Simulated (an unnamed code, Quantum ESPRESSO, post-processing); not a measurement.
# 2H-CrTe2, 1 layer in an electric field, part 2 of 2

Wanted: polarisability and gap of 2H-CrTe2, 1 layer against a perpendicular field.

Quantum ESPRESSO 7.5; plane-wave DFT, LDA, GBRV ultrasoft pseudopotentials; geometry and cross-check by the unnamed code with PAW datasets.

So far. Step 13 (Band structure: field -0.2 V/Å): Along this path the valence top lies at K and the conduction bottom at K. Step 14 (Valence density): The density integrates to 26.000 electrons, as the 26 of the input ask.

### Step 17. Polarisability from the dipole between 0 and 0.1 V/A

Read from the output:

| Property | Result |
| --- | --- |
| change of slope in the vacuum | 0.09998 eV/Å |
| polarisability a cell | 5.163 Å³ |
| sheet polarisability 4πα/A | 6.179 Å |

Change of the potential energy, second field less first against z:

| z (Å) | change of the potential energy, second field less first (eV) |
| --- | --- |
| 0.0 | -0.348 |
| 0.5 | -0.647 |
| 1.0 | -0.597 |
| 1.5 | -0.547 |
| 2.0 | -0.497 |
| 2.5 | -0.447 |
| 3.0 | -0.397 |
| 3.5 | -0.347 |
| 4.0 | -0.297 |
| 4.5 | -0.247 |
| 5.0 | -0.198 |
| 5.5 | -0.149 |
| 6.0 | -0.103 |
| 6.5 | -0.0617 |
| 7.0 | -0.0308 |
| 7.5 | -0.0139 |
| 8.0 | -0.00691 |
| 8.5 | -0.00331 |
| 9.0 | -0.00266 |
| 9.5 | -0.00279 |
| 10.0 | -4.4e-4 |
| 10.5 | 0.00229 |
| 11.0 | 0.00299 |
| 11.5 | 0.00329 |
| 12.0 | 0.00627 |
| 12.5 | 0.0123 |
| 13.0 | 0.0256 |
| 13.5 | 0.0529 |
| 14.0 | 0.0919 |
| 14.5 | 0.137 |
| 15.0 | 0.186 |
| 15.5 | 0.235 |
| 16.0 | 0.285 |
| 16.5 | 0.335 |
| 17.0 | 0.385 |
| 17.5 | 0.435 |
| 18.0 | 0.485 |
| 18.5 | 0.535 |
| 19.0 | 0.585 |
| 19.5 | 0.623 |
| 20.0 | -0.0940 |

### Step 18. Dipole against field

Dipole along the normal, dipole moment against applied field:

| applied field (V/Å) | dipole along the normal, dipole moment (e·Å) |
| --- | --- |
| -0.200 | -0.0717 |
| 0.000 | 0 |
| 0.100 | 0.0359 |
| 0.200 | 0.0717 |

### Step 19. Cross-check with the unnamed code: field 0.1 V/Å

As a check, the same structure is run in the unnamed code.

Level of this step: plane-wave DFT, PBE, unnamed-code PAW (unnamed code).

input.yaml reads:

```yaml
crystal:
  lattice:
    - [3.4820383153, 0.0, 0.0]
    - [-1.7410191577, 3.015533638, 0.0]
    - [0.0, 0.0, 20.1553769981]
  atoms:
    - { symbol: Te, position: [0.3333333333, 0.6666666667, 0.4152838553] }
    - { symbol: Cr, position: [0.0, 0.0, 0.5000000106] }
    - { symbol: Te, position: [0.3333333333, 0.6666666667, 0.5847161341] }
kpoints:
  mp_grid: { grid: [12, 12, 1] }
hamiltonian:
  xc: pbe
scf:
  occupations: { method: fermi_dirac, width: 0.054 }
  convergence: { dr2_threshold: 1.0e-09 }
efield:
  axis: 3
  dipole_correction: true
  ramp_position: 0.97
  ramp_width: 0.04
  amplitude: 0.1
output:
  write_potential: true
  write_density: true
  volumetric_format: npy
```

The run is started by

```sh
dft run input.yaml --threads 4 --pin off --max-ram 8192MiB --backend cpu --events-out ev --progress --plain --runs-dir out
```

It took 3.7 s on 4 threads of Arm Neoverse V2, shared host; peak memory 0.5 GiB.

Read from the output:

```
free energy             : -17337.8954 eV
energy at zero smearing : -17337.8952 eV
Fermi energy            : 1.006 eV
gap by band count       : 0.5289 eV
dipole along the normal : 0.03590 e·Å
```

At 0.1 V/Å the unnamed code's dipole is 0.0359 e Å against 0.0359 from pw.x, under another functional.

### Step 20. Cross-check with the unnamed code: field -0.1 V/Å

input.yaml is the input of step 19 with these lines changed:

```diff
@@ -21,3 +21,3 @@
   ramp_width: 0.04
-  amplitude: 0.1
+  amplitude: -0.1
 output:
```

It took 3.7 s on 4 threads; peak memory 0.51 GiB; 14 s of CPU time.

Read from the output:

- Fermi energy: 0.9776 eV
- dipole along the normal: -0.03589 e·Å

### Step 21. Dipole against field, the unnamed code

The dipole along the normal, dipole moment by applied field:

| applied field (V/Å) | dipole along the normal, dipole moment (e·Å) |
| --- | --- |
| -0.1000 | -0.0359 |
| 0.0000 | 2.0e-5 |
| 0.1000 | 0.0359 |

### Step 22. SCF with pw.x, with mixing_beta = 0.2 and electron_maxstep = 80

How much does a setting matter? One run is repeated with a change.

Level of this step: plane-wave DFT, LDA, GBRV ultrasoft pseudopotentials (Quantum ESPRESSO 7.5).

f1.w0.in reads:

```
&control
  prefix = 'f1.w0'
  outdir = './out'
  pseudo_dir = './pseudo'
  calculation = 'scf'
  tprnfor = .true.
  tefield = .true.
  dipfield = .true.
/
&system
  ibrav = 0
  nat = 3
  ntyp = 2
  ecutwfc = 40
  ecutrho = 200
  occupations = 'smearing'
  smearing = 'fd'
  degauss = 0.004
  edir = 3
  emaxpos = 0.97
  eopreg = 0.04
  eamp = 0.00194469
/
&electrons
  conv_thr = 1e-09
  mixing_beta = 0.2
  electron_maxstep = 80
  mixing_mode = 'plain'
/
ATOMIC_SPECIES
  Te  127.6000  te_lda_v1.uspp.F.UPF
  Cr  51.9961  cr_lda_v1.5.uspp.F.UPF
CELL_PARAMETERS angstrom
  3.48203831534851 -0.00000000000000 -0.00000000000000
  -1.74101915767426 3.01553363804258 -0.00000000000000
  -0.00000000000000 -0.00000000000000 20.15537699810000
ATOMIC_POSITIONS crystal
  Te  0.333333333333 0.666666666667 0.415283855339
  Cr  0.000000000000 -0.000000000000 0.500000010560
  Te  0.333333333333 0.666666666667 0.584716134101
K_POINTS automatic
  12 12 1 0 0 0
```

The run is started by

```sh
OMP_NUM_THREADS=1 mpirun -n 4 pw.x -nk 4 -in f1.w0.in > f1.w0.out
```

Beside the run it was changed from:

| quantity | this run | unchanged run | difference |
| --- | --- | --- | --- |
| dipole along the normal (e·Å) | 0.03585 | 0.03585 | 0 |
| free energy (eV) | -3109.862 | -3109.862 | 0 |
| SCF iterations | 16 | 11 |  |

The free energy moves by +0 meV an atom.

This run starts from superposed atoms, the unchanged one from a saved density, so their iteration counts don't compare.

The physical values in this table stay within 0.05 %.

### Step 23. Worked from the printed numbers

α = Δp/E = (0.03585 − (0.00000)) e Å / 0.1 V/Å = 0.3585 e Å²/V; times e/(4πε₀) = 14.40 V Å this is 5.162 Å³. With A = 10.500 Å², 4πα/A = 6.178 Å.

### Step 24. Results

* polarisability along the normal, a cell: 5.16 Å³
* sheet polarisability 4πα/A: 6.18 Å
* dipole without a field: 0 e·Å
* Kohn-Sham ionisation potential, upper face: 5.09 eV
* gap along the path at 0 V/Å: 0.51 eV
* gap along the path at 0.2 V/Å: 0.51 eV
* gap along the path at -0.2 V/Å: 0.51 eV

**Reading.** The sheet answers a field with a polarisability of 5.16 Å³ a cell, or 4πα/A = 6.18 Å (LDA, GBRV ultrasoft). In pw.x the dipole follows the field linearly over the range tried. A perfect conductor 6.18 Å thick would screen alike; the outer atoms lie 3.41 Å apart. At 0.1 V/Å the sheet takes 0.618 eV off the potential drop. At 0.2 V/Å the gap along the path is unchanged within 0.01 eV. Quantum ESPRESSO and the unnamed code give 5.163 and 5.169 Å³ for the polarisability (pw.x from 0 and 0.1 V/Å, the unnamed code from ±0.1 V/Å, under PBE), which agree. The ions stay at their zero-field places, so this is the electrons' response alone. Semilocal gaps are too small, and in strong fields empty levels can belong to the vacuum. Spin-orbit coupling is left out; depending on the atoms that carry the levels of interest, it can split and shift them by tens to hundreds of meV. The runs have no spin polarisation, although Cr can carry a moment.

[Logs are printed without paths, hosts, clocks, repeated set-up lines and the standing remarks that a program may print on its own settings, such as how far it seeks lower states.]

[Hosts, paths, dates, database ids (printed as entryN), source tags and the programs' standing remarks are cut or masked in the printed files.]

[Maps of the electrostatic potential energy from the unnamed code leave out the sawtooth potential of an applied field or a dipole correction, so their vacuum need not be flat; planar profiles and work functions include it.]
